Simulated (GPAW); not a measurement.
# 1T-HgBrI monolayer: work function by functional and basis

Aim: the work function of both faces of 1T-HgBrI monolayer, and its spread over functionals and bases. Where a layer proves gapped, the work function hangs on where the smearing puts the Fermi level, and the band edges take its place.

Calculated with GPAW 26.7.0; GPAW, PAW setups; layer in a repeated cell with vacuum, relaxation of atoms and in-plane cell, in the first sound run; inputs show where later runs differ.

## Step 1: The starting structure

The cell holds 3 atoms: 1 I, 1 Hg and 1 Br. Its edges and angles: a = 3.576 Å, b = 3.576 Å, c = 17.047 Å, α = 90.0°, β = 90.0°, γ = 120.0°. Vacuum lies along c.

Coordinates:

```cif
data_structure
_symmetry_space_group_name_H-M 'P 1'
_symmetry_Int_Tables_number 1
_cell_length_a 3.5759
_cell_length_b 3.5759
_cell_length_c 17.0468
_cell_angle_alpha 90.000
_cell_angle_beta 90.000
_cell_angle_gamma 120.000
_cell_volume 188.78
loop_
_atom_site_label
_atom_site_type_symbol
_atom_site_fract_x
_atom_site_fract_y
_atom_site_fract_z
_atom_site_occupancy
I1 I 0.66667 0.33333 0.41063 1
Hg2 Hg 0.00000 0.00000 0.50940 1
Br3 Br 0.33333 0.66667 0.58937 1
```

## Step 2: Relaxing the atoms

The atoms are relaxed first, since the surface dipole, and with it the work function, follows the positions of the outer layers.

The input, run.py:

```python
import json
import numpy as np
from ase import Atoms
from ase.filters import FrechetCellFilter
from ase.optimize import BFGS
from gpaw import GPAW, PW

slab = Atoms(
    ['I', 'Hg', 'Br'],
    positions=[
        [1.78796, 1.03228, 7.00000],
        [0.00000, 0.00000, 8.68360],
        [-0.00000, 2.06455, 10.04679]],
    cell=[[3.57591, 0.0, 0.0], [-1.78796, 3.09683, 0.0], [0.0, 0.0, 17.0468]],
    pbc=[True, True, True])

slab.calc = GPAW(mode=PW(600), xc='PBE', kpts={'size': (9, 9, 1), 'gamma': True},
                 occupations={'name': 'fermi-dirac', 'width': 0.05}, nbands='160%',
                 convergence={'density': 1e-05}, maxiter=200,
                 symmetry={'tolerance': 1e-3}, txt='slab.txt')
result = {}
# The in-plane cell is free; stress needs a cell that repeats along all three vectors
path = []
opt = BFGS(FrechetCellFilter(slab, mask=[1, 1, 0, 0, 0, 1]), maxstep=0.2)
opt.attach(lambda: path.append((slab.get_potential_energy(), slab.positions.tolist(), slab.get_forces().tolist())))
result['relaxed'] = bool(opt.run(fmax=0.02, steps=45))
result['path'] = path
result['cell'] = slab.cell.tolist()
print('in-plane lattice', slab.cell.cellpar().round(4)[[0, 1, 5]])
energy = slab.get_potential_energy()
fermi = slab.calc.get_fermi_level()
v = slab.calc.get_electrostatic_potential().mean((0, 1)) - fermi
n = slab.calc.get_pseudo_density().mean((0, 1))
L = slab.cell[2, 2]
z = np.arange(len(v)) * L / len(v)
low, high = slab.positions[:, 2].min(), slab.positions[:, 2].max()
below, above = np.interp([low - 4.8, high + 4.8], z, v)
slopes = [np.interp(x, z, np.gradient(v, z)) for x in (low - 4.8, high + 4.8)]
eps = np.array([[slab.calc.get_eigenvalues(k, s) for k in range(len(slab.calc.get_ibz_k_points()))]
                for s in range(slab.calc.get_number_of_spins())]) - fermi
top, bottom = eps[eps < 0].max(), eps[eps > 0].min()
dipole = slab.get_dipole_moment()[2]
print(f'energy {energy:.4f} eV, Fermi level {fermi:.4f} eV, dipole {dipole:.5f} e A')
print(f'potential 4.8 A off the faces, from the Fermi level: lower {below:.4f} eV, upper {above:.4f} eV')
print(f'slope of the potential there: lower {slopes[0]:.5f}, upper {slopes[1]:.5f} eV/A')
print(f'nearest levels on the mesh: {top:.4f} and {bottom:.4f} eV')
print('magnetic moment', round(slab.get_magnetic_moment(), 3))
result.update(energy=energy, fermi=fermi, dipole=dipole, below=below, above=above, slopes=slopes, edges=[top, bottom],
              z=z.tolist(), v=v.tolist(), n=n.tolist(), positions=slab.positions.tolist(),
              forces=slab.get_forces(apply_constraint=False).tolist(), moments=slab.get_magnetic_moments().tolist())
json.dump(result, open('result.json', 'w'))
```

Command:

```sh
$ OMP_NUM_THREADS=1 OPENBLAS_NUM_THREADS=1 python run.py
```

Output:

```text
Step          Energy          fmax
BFGS:    0       -1.714647        6.515681
BFGS:    1       -3.324642        4.258690
BFGS:    2       -4.708631        1.640584
BFGS:    3       -4.965320        0.733017
BFGS:    4       -5.017165        0.316394
BFGS:    5       -5.025556        0.327382
BFGS:    6       -5.033377        0.364576
BFGS:    7       -5.049558        0.369396
BFGS:    8       -5.070589        0.301788
BFGS:    9       -5.087643        0.156694
BFGS:   10       -5.092585        0.047552
BFGS:   11       -5.092991        0.032201
BFGS:   12       -5.093021        0.026587
BFGS:   13       -5.093039        0.020931
BFGS:   14       -5.093073        0.007227
in-plane lattice [  4.2751   4.2751 120.    ]
energy -5.0931 eV, Fermi level -2.2572 eV, dipole -0.05934 e A
potential 4.8 A off the faces, from the Fermi level: lower 5.4727 eV, upper 5.6373 eV
slope of the potential there: lower -0.03993, upper -0.03977 eV/A
nearest levels on the mesh: -0.8679 and 0.8545 eV
magnetic moment 0.0
```

Wall time 6.1 min (1 thread of AMD EPYC 9R14 (Zen 4), shared host); peak memory 0.44 GiB.

Numbers from this step:

```yaml
dipole_along_the_normal: -0.05934 e·Å
levels_nearest_the_fermi_level_on_the_mesh: -0.8679, 0.8545 eV from the Fermi level
```

The electrostatic potential energy of an electron (without an applied field's), less the Fermi level, planar mean by z:

z (Å), electrostatic potential energy of an electron (without an applied field's), less the Fermi level, planar mean (eV) and a bar from the least value:
```
      0.0        5.6 ##############################
      0.5        5.5 ##############################
      1.0        5.5 ##############################
      1.5        5.5 ##############################
      2.0        5.5 ##############################
      2.5        5.5 ##############################
      3.0        5.4 ##############################
      3.5        5.4 ##############################
      4.0        5.4 #############################
      4.5        5.3 #############################
      5.0        5.2 #############################
      5.5        4.5 ############################
      6.0        1.7 #######################
      6.5       -7.1 #########
      7.0      -12.5 
      7.5       -3.5 ###############
      8.0       -2.3 #################
      8.5       -8.7 ######
      9.0       -6.2 ##########
      9.5       -1.9 ##################
     10.0       -7.3 #########
     10.5       -4.7 #############
     11.0        2.9 #########################
     11.5        5.2 #############################
     12.0        5.6 ##############################
     12.5        5.7 ##############################
     13.0        5.7 ##############################
     13.5        5.7 ##############################
     14.0        5.7 ##############################
     14.5        5.7 ##############################
     15.0        5.6 ##############################
     15.5        5.6 ##############################
     16.0        5.6 ##############################
     16.5        5.6 ##############################
```

Table of pseudo valence density, planar mean by z:

z (Å), pseudo valence density, planar mean (e/Å³) and a bar:
```
        3       0.00 
        4       0.00 
        5       0.01 
        6       0.15 ######
        7       0.15 ######
        8       0.34 ##############
        9       0.73 ##############################
       10       0.28 ###########
       11       0.14 ######
       12       0.01 
       13       0.00 
       14       0.00
```

The relaxation lowered the energy of the cell by 3.38 eV (energies extrapolated to zero smearing; the optimiser's log prints free energies). The largest force left on a free atom is 0.0072 eV/Å.

## Step 3: The slab's potential

With the geometry fixed, the planar mean of the potential gives the vacuum level on each side.

This step: GPAW, PAW setups; slab in vacuum (GPAW 26.7.0).

The cell differs from the one that the last finished run ended in (c 17.047 → 17.316 Å).

run.py: that of step 2 with these lines changed.

```diff
@@ -3,4 +3,2 @@
 from ase import Atoms
-from ase.filters import FrechetCellFilter
-from ase.optimize import BFGS
 from gpaw import GPAW, PW
@@ -10,21 +8,14 @@
     positions=[
-        [1.78796, 1.03228, 7.00000],
-        [0.00000, 0.00000, 8.68360],
-        [-0.00000, 2.06455, 10.04679]],
-    cell=[[3.57591, 0.0, 0.0], [-1.78796, 3.09683, 0.0], [0.0, 0.0, 17.0468]],
-    pbc=[True, True, True])
+        [2.13757, 1.23413, 7.00000],
+        [0.00000, 0.00000, 8.77084],
+        [0.00000, 2.46825, 10.31562]],
+    cell=[[4.27513, 0.0, 0.0], [-2.13757, 3.70238, 0.0], [0.0, 0.0, 17.3156]],
+    pbc=[True, True, False])
 
-slab.calc = GPAW(mode=PW(600), xc='PBE', kpts={'size': (9, 9, 1), 'gamma': True},
+slab.calc = GPAW(mode=PW(400), xc='PBE', kpts={'size': (9, 9, 1), 'gamma': True},
                  occupations={'name': 'fermi-dirac', 'width': 0.05}, nbands='160%',
                  convergence={'density': 1e-05}, maxiter=200,
+                 poissonsolver={'dipolelayer': 'xy'},
                  symmetry={'tolerance': 1e-3}, txt='slab.txt')
 result = {}
-# The in-plane cell is free; stress needs a cell that repeats along all three vectors
-path = []
-opt = BFGS(FrechetCellFilter(slab, mask=[1, 1, 0, 0, 0, 1]), maxstep=0.2)
-opt.attach(lambda: path.append((slab.get_potential_energy(), slab.positions.tolist(), slab.get_forces().tolist())))
-result['relaxed'] = bool(opt.run(fmax=0.02, steps=45))
-result['path'] = path
-result['cell'] = slab.cell.tolist()
-print('in-plane lattice', slab.cell.cellpar().round(4)[[0, 1, 5]])
 energy = slab.get_potential_energy()
```

Output:

```text
energy -5.0338 eV, Fermi level -2.3163 eV, dipole -0.04160 e A
potential 4.8 A off the faces, from the Fermi level: lower 5.3271 eV, upper 5.8023 eV
slope of the potential there: lower -0.00015, upper 0.00005 eV/A
nearest levels on the mesh: -0.8690 and 0.8560 eV
magnetic moment 0.0
```

It took 15 s on 1 thread; peak memory 0.22 GiB.

Numbers from this step:

```
dipole along the normal                    : -0.04160 e·Å
levels nearest the Fermi level on the mesh : -0.8690, 0.8560 eV from the Fermi level
upper work function                        : 5.802 eV
lower work function                        : 5.327 eV
upper ionisation energy                    : 6.671 eV
```

Electrostatic potential energy of an electron (without an applied field's), less the Fermi level, planar mean against z:

| z (Å) | electrostatic potential energy of an electron (without an applied field's), less the Fermi level, planar mean (eV) |
| --- | --- |
| 0.0 | 5.56 |
| 0.5 | 5.33 |
| 1.0 | 5.33 |
| 1.5 | 5.33 |
| 2.0 | 5.33 |
| 2.5 | 5.33 |
| 3.0 | 5.33 |
| 3.5 | 5.33 |
| 4.0 | 5.32 |
| 4.5 | 5.29 |
| 5.0 | 5.19 |
| 5.5 | 4.72 |
| 6.0 | 2.70 |
| 6.5 | -4.41 |
| 7.0 | -13.0 |
| 7.5 | -5.51 |
| 8.0 | -1.55 |
| 8.5 | -7.28 |
| 9.0 | -7.82 |
| 9.5 | -1.99 |
| 10.0 | -5.61 |
| 10.5 | -6.75 |
| 11.0 | 1.70 |
| 11.5 | 4.92 |
| 12.0 | 5.62 |
| 12.5 | 5.76 |
| 13.0 | 5.79 |
| 13.5 | 5.80 |
| 14.0 | 5.80 |
| 14.5 | 5.80 |
| 15.0 | 5.80 |
| 15.5 | 5.80 |
| 16.0 | 5.80 |
| 16.5 | 5.80 |
| 17.0 | 5.76 |

Pseudo valence density, planar mean against z:

| z (Å) | pseudo valence density, planar mean (e/Å³) |
| --- | --- |
| 0.00 | 0 |
| 0.43 | 0 |
| 0.87 | 0 |
| 1.30 | 0 |
| 1.95 | 0 |
| 2.38 | 2.6e-6 |
| 2.81 | 1.0e-5 |
| 3.25 | 3.7e-5 |
| 3.68 | 1.4e-4 |
| 4.11 | 4.9e-4 |
| 4.55 | 0.00174 |
| 4.98 | 0.00626 |
| 5.63 | 0.0415 |
| 6.06 | 0.128 |
| 6.49 | 0.243 |
| 6.93 | 0.125 |
| 7.36 | 0.252 |
| 7.79 | 0.273 |
| 8.22 | 0.421 |
| 8.87 | 1.16 |
| 9.31 | 0.449 |
| 9.74 | 0.311 |
| 10.17 | 0.265 |
| 10.61 | 0.257 |
| 11.04 | 0.166 |
| 11.47 | 0.0516 |
| 12.12 | 0.00670 |
| 12.55 | 0.00172 |
| 12.99 | 4.5e-4 |
| 13.42 | 1.2e-4 |
| 13.85 | 3.1e-5 |
| 14.29 | 8.4e-6 |
| 14.72 | 2.6e-6 |
| 15.15 | 0 |
| 15.80 | 0 |
| 16.23 | 0 |
| 16.67 | 0 |
| 17.10 | 0 |

The layer is gapped, so the Fermi level lies somewhere inside the gap, set by smearing and numerics, and these work functions are no property of the material; the band edges below the vacuum level are. The potential is flat to 1.5e-4 eV/Å where it is read, so the vacuum is wide enough.

## Step 4: Self-consistent run: xc = "revPBE"

The same geometry under revPBE, to see how far the functional moves the levels against the vacuum.

run.py: that of step 3 with these lines changed.

```diff
@@ -14,3 +14,3 @@
 
-slab.calc = GPAW(mode=PW(400), xc='PBE', kpts={'size': (9, 9, 1), 'gamma': True},
+slab.calc = GPAW(mode=PW(400), xc='revPBE', kpts={'size': (9, 9, 1), 'gamma': True},
                  occupations={'name': 'fermi-dirac', 'width': 0.05}, nbands='160%',
```

Output:

```text
energy -4.2688 eV, Fermi level -2.2206 eV, dipole -0.04147 e A
potential 4.8 A off the faces, from the Fermi level: lower 5.2303 eV, upper 5.7040 eV
slope of the potential there: lower -0.00015, upper 0.00005 eV/A
nearest levels on the mesh: -0.8957 and 0.9007 eV
magnetic moment 0.0
```

Wall time 15 s (1 thread); peak memory 0.22 GiB.

This step gave:

```yaml
dipole_along_the_normal: -0.04147 e·Å
levels_nearest_the_fermi_level_on_the_mesh: -0.8957, 0.9007 eV from the Fermi level
upper_work_function: 5.704 eV
lower_work_function: 5.230 eV
upper_ionisation_energy: 6.600 eV
```

The electrostatic potential energy of an electron (without an applied field's), less the Fermi level, planar mean by z:

| z (Å) | electrostatic potential energy of an electron (without an applied field's), less the Fermi level, planar mean (eV) |
| --- | --- |
| 0 | 5.47 |
| 1 | 5.23 |
| 2 | 5.23 |
| 3 | 5.23 |
| 4 | 5.22 |
| 5 | 5.09 |
| 6 | 2.61 |
| 7 | -13.1 |
| 8 | -1.65 |
| 9 | -7.92 |
| 10 | -5.71 |
| 11 | 1.61 |
| 12 | 5.52 |
| 13 | 5.70 |
| 14 | 5.70 |
| 15 | 5.70 |
| 16 | 5.70 |
| 17 | 5.66 |

The pseudo valence density, planar mean by z:

z (Å), pseudo valence density, planar mean (e/Å³) and a bar from the least value:
```
     0.00       0.00 
     0.43       0.00 
     0.87       0.00 
     1.30       0.00 
     1.95       0.00 
     2.38       0.00 
     2.81       0.00 
     3.25       0.00 
     3.68       0.00 
     4.11       0.00 
     4.55       0.00 
     4.98       0.01 
     5.63       0.04 #
     6.06       0.13 ###
     6.49       0.24 ######
     6.93       0.13 ###
     7.36       0.25 #######
     7.79       0.27 #######
     8.22       0.42 ###########
     8.87       1.16 ##############################
     9.31       0.45 ############
     9.74       0.31 ########
    10.17       0.26 #######
    10.61       0.26 #######
    11.04       0.17 ####
    11.47       0.05 #
    12.12       0.01 
    12.55       0.00 
    12.99       0.00 
    13.42       0.00 
    13.85       0.00 
    14.29       0.00 
    14.72       0.00 
    15.15       0.00 
    15.80       0.00 
    16.23       0.00 
    16.67       0.00 
    17.10       0.00
```

Force by atom:

| atom | x (eV/Å) | y (eV/Å) | z (eV/Å) | size |
| --- | --- | --- | --- | --- |
| I1 | 0.000 | 0.000 | -0.154 | 0.154 |
| Hg2 | 0.000 | 0.000 | 0.010 | 0.010 |
| Br3 | 0.000 | 0.000 | 0.143 | 0.143 |

The highest filled level lies 0.896 eV under the Fermi level, so the ionisation energy from the upper face is 5.704 + 0.896 = 6.600 eV, against 6.671 eV in the base run.

## Step 5: Self-consistent run: xc = "vdW-DF2"

The same geometry under vdW-DF2, to see how far the functional moves the levels against the vacuum (the van der Waals functionals take revPBE setups).

run.py: that of step 4 with these lines changed.

```diff
@@ -14,3 +14,3 @@
 
-slab.calc = GPAW(mode=PW(400), xc='revPBE', kpts={'size': (9, 9, 1), 'gamma': True},
+slab.calc = GPAW(mode=PW(400), xc='vdW-DF2', kpts={'size': (9, 9, 1), 'gamma': True},
                  occupations={'name': 'fermi-dirac', 'width': 0.05}, nbands='160%',
```

Output:

```text
energy -341.5220 eV, Fermi level -2.5788 eV, dipole -0.04259 e A
potential 4.8 A off the faces, from the Fermi level: lower 5.7015 eV, upper 6.1881 eV
slope of the potential there: lower -0.00032, upper 0.00011 eV/A
nearest levels on the mesh: -0.7973 and 0.7455 eV
magnetic moment 0.0
```

It took 20 s on 1 thread; peak memory 0.38 GiB.

Numbers from this step:

| Quantity | Value |
| --- | --- |
| dipole along the normal | -0.04259 e·Å |
| levels nearest the Fermi level on the mesh | -0.7973, 0.7455 eV from the Fermi level |
| upper work function | 6.188 eV |
| lower work function | 5.702 eV |
| upper ionisation energy | 6.985 eV |

Table of electrostatic potential energy of an electron (without an applied field's), less the Fermi level, planar mean by z:

| z (Å) | electrostatic potential energy of an electron (without an applied field's), less the Fermi level, planar mean (eV) |
| --- | --- |
| 0.0 | 5.94 |
| 0.5 | 5.70 |
| 1.0 | 5.70 |
| 1.5 | 5.70 |
| 2.0 | 5.70 |
| 2.5 | 5.70 |
| 3.0 | 5.70 |
| 3.5 | 5.70 |
| 4.0 | 5.69 |
| 4.5 | 5.66 |
| 5.0 | 5.53 |
| 5.5 | 5.01 |
| 6.0 | 2.90 |
| 6.5 | -4.30 |
| 7.0 | -13.0 |
| 7.5 | -5.55 |
| 8.0 | -1.65 |
| 8.5 | -7.39 |
| 9.0 | -7.91 |
| 9.5 | -2.03 |
| 10.0 | -5.55 |
| 10.5 | -6.61 |
| 11.0 | 1.92 |
| 11.5 | 5.22 |
| 12.0 | 5.98 |
| 12.5 | 6.14 |
| 13.0 | 6.18 |
| 13.5 | 6.19 |
| 14.0 | 6.19 |
| 14.5 | 6.19 |
| 15.0 | 6.19 |
| 15.5 | 6.19 |
| 16.0 | 6.19 |
| 16.5 | 6.19 |
| 17.0 | 6.14 |

The highest filled level lies 0.797 eV under the Fermi level, so the ionisation energy from the upper face is 6.188 + 0.797 = 6.985 eV, against 6.671 eV in the base run.

## Step 6: OptPBE vdW: xc = "optPBE-vdW"

The same geometry under optPBE-vdW, to see how far the functional moves the levels against the vacuum (the van der Waals functionals take revPBE setups).

run.py: that of step 5 with these lines changed.

```diff
@@ -14,3 +14,3 @@
 
-slab.calc = GPAW(mode=PW(400), xc='vdW-DF2', kpts={'size': (9, 9, 1), 'gamma': True},
+slab.calc = GPAW(mode=PW(400), xc='optPBE-vdW', kpts={'size': (9, 9, 1), 'gamma': True},
                  occupations={'name': 'fermi-dirac', 'width': 0.05}, nbands='160%',
```

Output:

```text
energy -48.1994 eV, Fermi level -2.4744 eV, dipole -0.04178 e A
potential 4.8 A off the faces, from the Fermi level: lower 5.5417 eV, upper 6.0189 eV
slope of the potential there: lower -0.00019, upper 0.00006 eV/A
nearest levels on the mesh: -0.8667 and 0.8389 eV
magnetic moment 0.0
```

It took 22 s on 1 thread; peak memory 0.38 GiB.

This step gave:

| Item | Value |
| --- | --- |
| dipole along the normal | -0.04178 e·Å |
| levels nearest the Fermi level on the mesh | -0.8667, 0.8389 eV from the Fermi level |
| upper work function | 6.019 eV |
| lower work function | 5.542 eV |
| upper ionisation energy | 6.886 eV |

Electrostatic potential energy of an electron (without an applied field's), less the Fermi level, planar mean against z:

| z (Å) | electrostatic potential energy of an electron (without an applied field's), less the Fermi level, planar mean (eV) |
| --- | --- |
| 0.0 | 5.78 |
| 0.5 | 5.54 |
| 1.0 | 5.54 |
| 1.5 | 5.54 |
| 2.0 | 5.54 |
| 2.5 | 5.54 |
| 3.0 | 5.54 |
| 3.5 | 5.54 |
| 4.0 | 5.53 |
| 4.5 | 5.50 |
| 5.0 | 5.38 |
| 5.5 | 4.88 |
| 6.0 | 2.82 |
| 6.5 | -4.32 |
| 7.0 | -13.0 |
| 7.5 | -5.49 |
| 8.0 | -1.56 |
| 8.5 | -7.28 |
| 9.0 | -7.81 |
| 9.5 | -1.98 |
| 10.0 | -5.57 |
| 10.5 | -6.67 |
| 11.0 | 1.82 |
| 11.5 | 5.09 |
| 12.0 | 5.81 |
| 12.5 | 5.97 |
| 13.0 | 6.01 |
| 13.5 | 6.02 |
| 14.0 | 6.02 |
| 14.5 | 6.02 |
| 15.0 | 6.02 |
| 15.5 | 6.02 |
| 16.0 | 6.02 |
| 16.5 | 6.02 |
| 17.0 | 5.98 |

The highest filled level lies 0.867 eV under the Fermi level, so the ionisation energy from the upper face is 6.019 + 0.867 = 6.886 eV, against 6.671 eV in the base run.

## Step 7: Self-consistent run: xc = "RPBE"

The same geometry under RPBE, to see how far the functional moves the levels against the vacuum.

run.py: that of step 6 with these lines changed.

```diff
@@ -14,3 +14,3 @@
 
-slab.calc = GPAW(mode=PW(400), xc='optPBE-vdW', kpts={'size': (9, 9, 1), 'gamma': True},
+slab.calc = GPAW(mode=PW(400), xc='RPBE', kpts={'size': (9, 9, 1), 'gamma': True},
                  occupations={'name': 'fermi-dirac', 'width': 0.05}, nbands='160%',
```

Output:

```text
energy -4.2044 eV, Fermi level -2.2124 eV, dipole -0.04174 e A
potential 4.8 A off the faces, from the Fermi level: lower 5.2321 eV, upper 5.7089 eV
slope of the potential there: lower -0.00016, upper 0.00005 eV/A
nearest levels on the mesh: -0.9018 and 0.9040 eV
magnetic moment 0.0
```

It took 15 s on 1 thread; peak memory 0.22 GiB.

Numbers from this step:

```
dipole along the normal                    : -0.04174 e·Å
levels nearest the Fermi level on the mesh : -0.9018, 0.9040 eV from the Fermi level
upper work function                        : 5.709 eV
lower work function                        : 5.232 eV
upper ionisation energy                    : 6.611 eV
```

The highest filled level lies 0.902 eV under the Fermi level, so the ionisation energy from the upper face is 5.709 + 0.902 = 6.611 eV, against 6.671 eV in the base run.

(Continued in part 2 of 2.)

[Logs are printed without paths, hosts, clocks, repeated set-up lines and the standing remarks that a program may print on its own settings, such as how far it seeks lower states.]

[Hosts, paths, dates, database ids (printed as entryN), source tags and the programs' standing remarks are cut or masked in the printed files.]
